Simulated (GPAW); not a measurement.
# K K-edge XANES of KNiF3 (Pm-3m), part 2 of 3

What does one-electron theory with a core hole give for the K K edge of KNiF3 (Pm-3m)?

GPAW 26.7.0; X-ray absorption from dipole matrix elements to empty bands, plane-wave PAW LDA+U.

So far. Step 2 (Ground state of the crystal): The mesh shows a gap of 4.74 eV, so the hole is first treated in a charged cell, without the excited electron. Step 3 (Spectrum without a core hole, K atom 3): Main maxima below 30 eV (height): 5.5 eV (0.75), 11.5 eV (3.12), 19.0 eV (1.15) and 25.2 eV (0.96). A K edge sees empty p states on the absorber.

The database entry behind the starting cell differs from later determinations by our own check (about 0.35 % short), so it need not match the best structure at ambient conditions.

### Step 5. Spectrum with FCH, K atom 3

The holes are 5.7 Å apart. In GPAW the data set carries the hole's charge, so charge=0 means a charged cell and charge=-1 a neutral one. The excited electron is left out and a uniform background balances the charge. After the field has converged, empty bands are computed with the density fixed and the dipole matrix elements are summed.

Contents of xas.py:

```python
import numpy as np
from ase import Atoms
from ase.parallel import parprint, paropen
from gpaw import GPAW, PW, FermiDirac, Mixer, MixerDif, setup_paths
from gpaw.test import gen
setup_paths.insert(0, '.')
gen('K', name='fch1s', xcname='LDA', corehole=(1, 0, 1), write_xml=True)
from gpaw.mpi import world
world.barrier()

atoms = Atoms('Ni2K2F6',
    cell=[[4, 4, 0],
     [0, 4, 4],
     [4, 0, 4]],
    scaled_positions=[[0.25, 0.25, 0.25],
     [0.75, 0.75, 0.75],
     [0, 0, 0],
     [0.5, 0.5, 0.5],
     [0, 0, 0.5],
     [0.5, 0.5, 0],
     [0, 0.5, 0],
     [0.5, 0, 0.5],
     [0.5, 0, 0],
     [0, 0.5, 0.5]],
    magmoms=[2.0, -2.0, 0.0, 0.0, 0.0, 0.0, 0.0, 0.0, 0.0, 0.0],
    pbc=True)
atoms.calc = calc = GPAW(legacy_gpaw=True, mode=PW(500, force_complex_dtype=True), xc='LDA', setups={'Ni': ':d,5', 2: 'fch1s'},
    kpts={'size': (4, 4, 4), 'gamma': True}, occupations=FermiDirac(0.02),
    charge=0, mixer=MixerDif(0.05, 8, 50), maxiter=150,
    convergence={'density': 0.0001, 'eigenstates': 1e-6}, txt='scf.txt')
energy = atoms.get_potential_energy() + calc.get_reference_energy()
ef = calc.get_fermi_level()
out = dict(energy=energy, fermi=ef, forces=atoms.get_forces().tolist(), magmoms=atoms.get_magnetic_moments().tolist())
parprint(f'all-electron energy {energy:.4f} eV, Fermi level {ef:.4f} eV')
ev = np.array([[calc.get_eigenvalues(k, s) for k in range(len(calc.get_ibz_k_points()))] for s in range(calc.get_number_of_spins())])
out['homo'], out['lumo'], out['counts'] = ev[ev < ef].max(), ev[ev > ef].min(), sorted(set((ev < ef).sum((0, 2)).tolist()))
out['filled'] = (ev[:, 0] < ef).sum(1).tolist()

from ase.units import Ha
from gpaw.xas import dipole_matrix_elements
nb = int(calc.get_number_of_electrons() / 2) + 89
top, nb = nb, nb + 8 + nb // 12
nscf = calc.fixed_density(kpts={'size': (5, 5, 5), 'gamma': True}, nbands=nb,
    convergence={'bands': top, 'eigenstates': 5e-3}, maxiter=60, txt='nscf.txt')
cell = atoms.cell.array
ops = [cell.T @ U.T @ np.linalg.inv(cell.T) for U in nscf.wfs.kd.symmetry.op_scc]
filled = [46, 46]  # bands filled in the ground state, by spin
E = np.arange(-6, 34, 0.1)
fwhm = np.interp(E, [4, 25], [0.9, 3.5])
Y, X, zero, highest = 0, 0, 1e9, 1e9
for spin in range(nscf.get_number_of_spins()):
    wfs = nscf.wfs
    mine = wfs.bd.get_slice()  # this rank's bands
    A = dipole_matrix_elements(wfs.setups[2])
    eps = np.zeros((wfs.kd.nibzkpts, nb))
    d = np.zeros((3, A.shape[1], wfs.kd.nibzkpts, nb), complex)
    for kpt in wfs.kpt_u:
        if kpt.s == spin and 2 in kpt.P_ani:
            eps[kpt.k, mine] = kpt.eps_n * Ha
            d[:, :, kpt.k, mine] = (kpt.weight * wfs.nspins / 2) ** 0.5 * np.inner(A, kpt.P_ani[2])
    world.sum(eps)
    world.sum(d)
    T = np.einsum('amkn,bmkn->abkn', d, d.conj()).real
    T = sum(np.einsum('ai,ijkn,bj->abkn', R, T, R) for R in ops) / len(ops)
    empty = np.ones_like(eps, bool) & (np.arange(nb) >= filled[spin])
    zero, highest = min(zero, eps[empty].min()), min(highest, eps[:, top - 1].min())
    lines = [(eps, T, empty)] if spin == 0 else lines + [(eps, T, empty)]
for eps, T, empty in lines:
    f = np.einsum('aakn->akn', T).reshape(3, -1)
    x = eps.ravel() - zero
    w = np.interp(x, E, fwhm) / 2.35482
    g = np.exp(-0.5 * ((E[:, None] - x) / w) ** 2) / (w * (2 * np.pi) ** 0.5)
    Y = Y + (f * empty.ravel()) @ g.T
    X = X + (f * ~empty.ravel()) @ g.T
out.update(E=E.round(2).tolist(), xas=Y.tolist(), xes=X.tolist(), zero=zero, valid=highest - zero, nk=len(eps), nb=nb)
for i in range(0, len(E), 10):
    parprint(f'{E[i]:7.2f}', *(f'{v:10.3e}' for v in Y[:, i]))
import json
with paropen('out.json', 'w') as f:
    json.dump(out, f)
```

Launch:

```bash
OMP_NUM_THREADS=1 mpirun -n 4 gpaw python xas.py
```

Numbers of over 12 decimals in the logs are rounded to 6 here.

The program printed:

```text
Input parameters:
  convergence: {density: 0.0001,
                eigenstates: 1e-06}
  kpts: {gamma: True,
         size: (4, 4, 4)}
  maxiter: 150
  mixer: {backend: pulay,
          beta: 0.05,
          method: difference,
          nmaxold: 8,
          weight: 50}
  mode: {ecut: 500.0,
         force_complex_dtype: True,
         name: pw}
  occupations: {fixmagmom: False,
                name: fermi-dirac,
                width: 0.02}
  setups: {2: fch1s,
           Ni: :d,5}

Initialize ...

[... PAW data sets ...]

Reference energy: -127857.095369  # eV

Spin-polarized calculation.
Initial magnetic moment: 0.000000

[... convergence settings ...]
Symmetries present (total): 24
  [... symmetry matrices ...]

64 k-points: 4 x 4 x 4 Monkhorst-Pack grid + [1/8,1/8,1/8]
8 k-points in the irreducible part of the Brillouin zone
       k-points in crystal coordinates                weights
   0:     0.00000000    0.00000000    0.00000000          1/64
   1:     0.25000000    0.25000000    0.00000000          6/64
   2:     0.25000000    0.25000000    0.25000000          8/64
   3:     0.50000000    0.25000000   -0.25000000          6/64
   4:     0.50000000    0.25000000    0.25000000         12/64
   5:     0.50000000    0.50000000    0.00000000          3/64
   6:     0.50000000    0.50000000    0.25000000         24/64
   7:     0.50000000    0.50000000    0.50000000          4/64

Wave functions: Plane wave expansion
  Cutoff energy: 500.000 eV
  Number of coefficients (min, max): 3214, 3287
  Pulay-stress correction: 0.000000 eV/Ang^3 (de/decut=0.000000)
  Using FFTW library
  Wavefunction extrapolation:
    Improved wavefunction reuse through dual PAW basis

Occupation numbers: Fermi-Dirac:
  width: 0.0200  # eV

Eigensolver
   Davidson(niter=2)

Densities:
  Coarse grid: 30*30*30 grid
  Fine grid: 60*60*60 grid
  Total Charge: 1.000000

Density mixing:
  Method: difference
  Backend: pulay
  Linear mixing parameter: 0.05
  old densities: 8
  Width of damping distribution: 1.1
  Damping of long wavelength oscillations: 50

[... Hamiltonian set-up ...]
Number of atoms: 10
Number of atomic orbitals: 58
Number of bands in calculation: 58
Number of valence electrons: 92
Bands to converge: occupied

... initialized

Initializing position-dependent things.

Density initialized from atomic densities
Creating initial wave functions:
  58 bands from LCAO basis set

                          Ni

                    K
             F

               F
        F    Ni   F
            F
             F
       K

Atomic positions and initial magnetic moments

Positions:
   0 Ni     2.000000    2.000000    2.000000    ( 0.0000,  0.0000,  2.0000)
   1 Ni     6.000000    6.000000    6.000000    ( 0.0000,  0.0000, -2.0000)
   2 K      0.000000    0.000000    0.000000    ( 0.0000,  0.0000,  0.0000)
   3 K      4.000000    4.000000    4.000000    ( 0.0000,  0.0000,  0.0000)
   4 F      2.000000    0.000000    2.000000    ( 0.0000,  0.0000,  0.0000)
   5 F      2.000000    4.000000    2.000000    ( 0.0000,  0.0000,  0.0000)
   6 F      0.000000    2.000000    2.000000    ( 0.0000,  0.0000,  0.0000)
   7 F      4.000000    2.000000    2.000000    ( 0.0000,  0.0000,  0.0000)
   8 F      2.000000    2.000000    0.000000    ( 0.0000,  0.0000,  0.0000)
   9 F      2.000000    2.000000    4.000000    ( 0.0000,  0.0000,  0.0000)

Unit cell:
           periodic     x           y           z      points  spacing
  1. axis:    yes    4.000000    4.000000    0.000000    30     0.1540
  2. axis:    yes    0.000000    4.000000    4.000000    30     0.1540
  3. axis:    yes    4.000000    0.000000    4.000000    30     0.1540

  Lengths:   5.656854   5.656854   5.656854
  Angles:   60.000000  60.000000  60.000000

Effective grid spacing dv^(1/3) = 0.1680

iter:   1   -84.316758                   -0.0000
[...]
iter:  13   -86.337208c  -3.59  -3.02    +0.0000
iter:  14   -86.334773c  -5.05  -3.95    +0.0000
iter:  15   -86.337329c  -5.30  -3.97    +0.0000
iter:  16   -86.337313c  -6.04c -4.01c   +0.0000

Converged after 16 iterations.

Dipole moment: (0.000022, 0.000022, 0.000022) |e|*Ang

Total magnetic moment: (0.000000, 0.000000, 0.000000)
Local magnetic moments:
   0 Ni ( 0.000000,  0.000000,  1.777981)
   1 Ni ( 0.000000,  0.000000, -1.778052)
   2 K  ( 0.000000,  0.000000, -0.003613)
   3 K  ( 0.000000,  0.000000, -0.000006)
   4 F  ( 0.000000,  0.000000,  0.000379)
   5 F  ( 0.000000,  0.000000,  0.000379)
   6 F  ( 0.000000,  0.000000,  0.000379)
   7 F  ( 0.000000,  0.000000,  0.000379)
   8 F  ( 0.000000,  0.000000,  0.000379)
   9 F  ( 0.000000,  0.000000,  0.000379)

Energy contributions relative to reference atoms: (reference = -127857.095369)

Kinetic:        +42.041247
Potential:      -50.194497
External:        +0.000000
XC:             -77.804064
Entropy (-ST):   -0.000000
Local:           -0.380000
SIC:             +0.000000
--------------------------
Free energy:    -86.337313
Extrapolated:   -86.337313

Spin contamination: 5.590025 electrons
Showing only first 2 kpts
                      Up                     Down
 Kpt  Band  Eigenvalues  Occupancy  Eigenvalues  Occupancy
  0    44      1.51480    1.00000      1.51440    1.00000
  0    45      1.51480    1.00000      1.51440    1.00000
  0    46      6.38999    0.00000      6.35408    0.00000
  0    47      7.05157    0.00000      7.05173    0.00000

  1    44      1.51170    1.00000      1.51168    1.00000
  1    45      1.51170    1.00000      1.51168    1.00000
  1    46      6.67066    0.00000      6.66808    0.00000
  1    47      7.05837    0.00000      7.05854    0.00000

Fermi level: 2.92153

Gap: 4.754 eV
Transition (v -> c):
  (s=1, k=5, n=45, [0.50, 0.50, 0.00]) -> (s=1, k=0, n=46, [0.00, 0.00, 0.00])
Direct/indirect transitions are different
Direct gap: 4.823 eV
Transition at: (s=1, k=5, n=45, [0.50, 0.50, 0.00])

Forces in eV/Ang:
  0 Ni   -0.00000   -0.00000    0.00000
  1 Ni    0.00000    0.00000   -0.00000
  2 K    -0.00000   -0.00000    0.00000
  3 K     0.00000    0.00000    0.00000
  4 F     0.00000   -0.00002    0.00000
  5 F     0.00000    0.00002   -0.00000
  6 F    -0.00002    0.00000   -0.00000
  7 F     0.00002   -0.00000   -0.00000
  8 F     0.00000    0.00000   -0.00002
  9 F     0.00000   -0.00000    0.00002
Scalar-relativistic atomic LDA calculation for K (Potassium, Z=19)
Core hole in 1s state (1s occupation: 1.0)
600 radial gridpoints.
|------------------------------------------------|
|------------------------------------------------|
[... the atom generator's iteration count ...]

Energy contributions:
-------------------------
Kinetic:     +469.366302
XC:           -26.651020
Potential:   -910.221085
-------------------------
Total:       -467.505804

state      eigenvalue         ekin         rmax
-----------------------------------------------
1s^1.0 :  -137.009401   178.002510        0.053
2s^2.0 :   -14.952275    30.996296        0.308
2p^6.0 :   -12.557947    30.837461        0.248
3s^2.0 :    -1.923222     6.111175        1.010
3p^6.0 :    -1.291340     5.210461        1.046
4s^1.0 :    -0.332521     0.861316        3.154
-----------------------------------------------
(units: Bohr and Hartree)

Generating PAW setup
Kinetic energy of the core from tauc = 426.649692
Cutoffs:
rc(s)=2.120
rc(p)=2.090
rc(d)=1.770
rc(vbar)=2.070
rc(comp)=2.090
rc(nct)=2.120

Kinetic energy of the core states: 425.019867
Charge: 1.0
Core electrons: 9.0
Valence electrons: 9.0
Pseudo-core charge: 0.000157
Shape function alpha=2.289
Pseudo-electron charge 6.225162
state    eigenvalue         norm
--------------------------------
3s(2) :    -1.923222     0.851849
4s(1) :    -0.332521     0.979351
3p(6) :    -1.291340     0.590326
*p    :    -0.291340
*d    :     0.000000
--------------------------------

Diagonalizing with gridspacing h=0.050

state   all-electron     PAW
-------------------------------
3s:      -1.923222    -1.923900
3p:      -1.291340    -1.292876
*d:                   -0.316348
*f:                   -0.033378
-------------------------------
all-electron energy -127943.4327 eV, Fermi level 2.9215 eV
  -6.00  1.747e-64  1.747e-64  1.747e-64
  -5.00  9.180e-48  9.180e-48  9.180e-48
  -4.00  5.303e-34  5.303e-34  5.303e-34
  -3.00  3.447e-23  3.447e-23  3.447e-23
  -2.00  2.651e-15  2.651e-15  2.651e-15
  -1.00  2.703e-10  2.703e-10  2.703e-10
  -0.00  4.897e-08  4.897e-08  4.897e-08
[...]
31.00  2.171e-06  2.171e-06  2.171e-06
  32.00  3.094e-06  3.094e-06  3.094e-06
  33.00  3.872e-06  3.872e-06  3.872e-06
```

Run time: 1.7 min. Hardware: 4 MPI ranks of Intel Xeon Platinum 8488C (Sapphire Rapids), shared host; peak memory 0.36 GiB.

The K K spectrum, K atom 3, full core hole (charged cell) (energy from the lowest empty level; intensity scaled to a mean of 1 over the first 20 eV):

| E (eV) | intensity |
| --- | --- |
| -2.0 | 0.00 |
| -1.5 | 0.00 |
| -1.0 | 0.00 |
| -0.5 | 0.00 |
| 0.0 | 0.02 |
| 0.5 | 0.04 |
| 1.0 | 0.05 |
| 1.5 | 0.14 |
| 2.0 | 0.28 |
| 2.5 | 0.30 |
| 3.0 | 0.33 |
| 3.5 | 0.47 |
| 4.0 | 0.74 |
| 4.5 | 1.17 |
| 5.0 | 1.69 |
| 5.5 | 1.96 |
| 6.0 | 1.42 |
| 6.5 | 1.12 |
| 7.0 | 1.35 |
| 7.5 | 1.83 |
| 8.0 | 2.27 |
| 8.5 | 2.43 |
| 9.0 | 2.40 |
| 9.5 | 2.33 |
| 10.0 | 2.25 |
| 10.5 | 2.00 |
| 11.0 | 1.62 |
| 11.5 | 1.28 |
| 12.0 | 1.05 |
| 12.5 | 0.87 |
| 13.0 | 0.69 |
| 13.5 | 0.49 |
| 14.0 | 0.33 |
| 14.5 | 0.26 |
| 15.0 | 0.26 |
| 15.5 | 0.32 |
| 16.0 | 0.41 |
| 16.5 | 0.52 |
| 17.0 | 0.65 |
| 17.5 | 0.77 |
| 18.0 | 0.86 |
| 18.5 | 0.89 |
| 19.0 | 0.86 |
| 19.5 | 0.80 |
| 20.0 | 0.74 |
| 20.5 | 0.71 |
| 21.0 | 0.72 |
| 21.5 | 0.76 |
| 22.0 | 0.82 |
| 22.5 | 0.87 |
| 23.0 | 0.90 |
| 23.5 | 0.91 |
| 24.0 | 0.90 |
| 24.5 | 0.87 |
| 25.0 | 0.82 |
| 25.5 | 0.77 |
| 26.0 | 0.71 |
| 26.5 | 0.65 |
| 27.0 | 0.59 |
| 27.5 | 0.54 |
| 28.0 | 0.51 |
| 28.5 | 0.50 |
| 29.0 | 0.54 |
| 29.5 | 0.62 |
| 30.0 | 0.74 |
| 30.5 | 0.90 |
| 31.0 | 1.11 |
| 31.5 | 1.34 |
| 32.0 | 1.58 |

Main maxima below 30 eV (height): 5.4 eV (1.98), 8.6 eV (2.43), 18.5 eV (0.89) and 23.4 eV (0.91). 

The hole costs E(hole) − E(ground) = 3585.93 eV, and the lowest empty level of the hole cell on the spectrum's mesh lies at 6.35 eV, which puts the zero at 3592.29 eV.

### Step 6. Cell without a hole, the energy reference

The cutoff changes for the next run, so it gets a reference energy of its own.

Contents of scf.py:

```python
import numpy as np
from ase import Atoms
from ase.parallel import parprint, paropen
from gpaw import GPAW, PW, FermiDirac, Mixer, MixerDif, setup_paths
from gpaw.test import gen
setup_paths.insert(0, '.')
gen('K', name='nch1s', xcname='LDA', corehole=(1, 0, 0), write_xml=True)
from gpaw.mpi import world
world.barrier()

atoms = Atoms('Ni2K2F6',
    cell=[[4, 4, 0],
     [0, 4, 4],
     [4, 0, 4]],
    scaled_positions=[[0.25, 0.25, 0.25],
     [0.75, 0.75, 0.75],
     [0, 0, 0],
     [0.5, 0.5, 0.5],
     [0, 0, 0.5],
     [0.5, 0.5, 0],
     [0, 0.5, 0],
     [0.5, 0, 0.5],
     [0.5, 0, 0],
     [0, 0.5, 0.5]],
    magmoms=[2.0, -2.0, 0.0, 0.0, 0.0, 0.0, 0.0, 0.0, 0.0, 0.0],
    pbc=True)
atoms.calc = calc = GPAW(legacy_gpaw=True, mode=PW(160, force_complex_dtype=True), xc='LDA', setups={'Ni': ':d,5', 2: 'nch1s'},
    kpts={'size': (4, 4, 4), 'gamma': True}, occupations=FermiDirac(0.02),
    charge=0, mixer=MixerDif(0.05, 8, 50), maxiter=150,
    convergence={'density': 0.0001, 'eigenstates': 1e-6}, txt='scf.txt')
energy = atoms.get_potential_energy() + calc.get_reference_energy()
ef = calc.get_fermi_level()
out = dict(energy=energy, fermi=ef, forces=atoms.get_forces().tolist(), magmoms=atoms.get_magnetic_moments().tolist())
parprint(f'all-electron energy {energy:.4f} eV, Fermi level {ef:.4f} eV')
ev = np.array([[calc.get_eigenvalues(k, s) for k in range(len(calc.get_ibz_k_points()))] for s in range(calc.get_number_of_spins())])
out['homo'], out['lumo'], out['counts'] = ev[ev < ef].max(), ev[ev > ef].min(), sorted(set((ev < ef).sum((0, 2)).tolist()))
out['filled'] = (ev[:, 0] < ef).sum(1).tolist()
import json
with paropen('out.json', 'w') as f:
    json.dump(out, f)
```

Launch:

```bash
OMP_NUM_THREADS=1 mpirun -n 4 gpaw python scf.py
```

The program printed:

```text
Input parameters:
  convergence: {density: 0.0001,
                eigenstates: 1e-06}
  kpts: {gamma: True,
         size: (4, 4, 4)}
  maxiter: 150
  mixer: {backend: pulay,
          beta: 0.05,
          method: difference,
          nmaxold: 8,
          weight: 50}
  mode: {ecut: 160.0,
         force_complex_dtype: True,
         name: pw}
  occupations: {fixmagmom: False,
                name: fermi-dirac,
[...]
3s(2) :    -1.292727     0.968078
4s(1) :    -0.089213     0.996153
3p(6) :    -0.692304     0.721542
*p    :     0.307696
*d    :     0.000000
--------------------------------

Diagonalizing with gridspacing h=0.050

state   all-electron     PAW
-------------------------------
3s:      -1.292727    -1.293301
3p:      -0.692304    -0.693571
*d:                    0.006385
*f:                    0.053587
-------------------------------
all-electron energy -131148.6263 eV, Fermi level 4.4929 eV
[key lines of the parts left out:]
Converged after 52 iterations.
Dipole moment: (0.000000, 0.000000, 0.000000) |e|*Ang
Free energy:   +327.658134
Fermi level: 4.49288
```

Run time: 28 s. Hardware: 4 MPI ranks; peak memory 0.21 GiB; 1.8 min of CPU time.

The run finished; it serves as a test, and its numbers are not taken as the result.

[end of part 2 of 3]

[Banner, clock and machine lines of the logs are left out without a mark of their own.]

[Logs are printed without paths, hosts, clocks, repeated set-up lines and the standing remarks that a program may print on its own settings, such as how far it seeks lower states.]

[Hosts, paths, dates, database ids (printed as entryN), source tags and the programs' standing remarks are cut or masked in the printed files.]

[Lists of maxima count a maximum above −3 eV only where it reaches 4 % of the highest in the window and stands out from its surroundings by 2 % of it (1.5 % where it reaches 55 %); shoulders and weaker maxima are passed over, and of the rest the first, up to two pre-edge ones and the few strongest are named.]
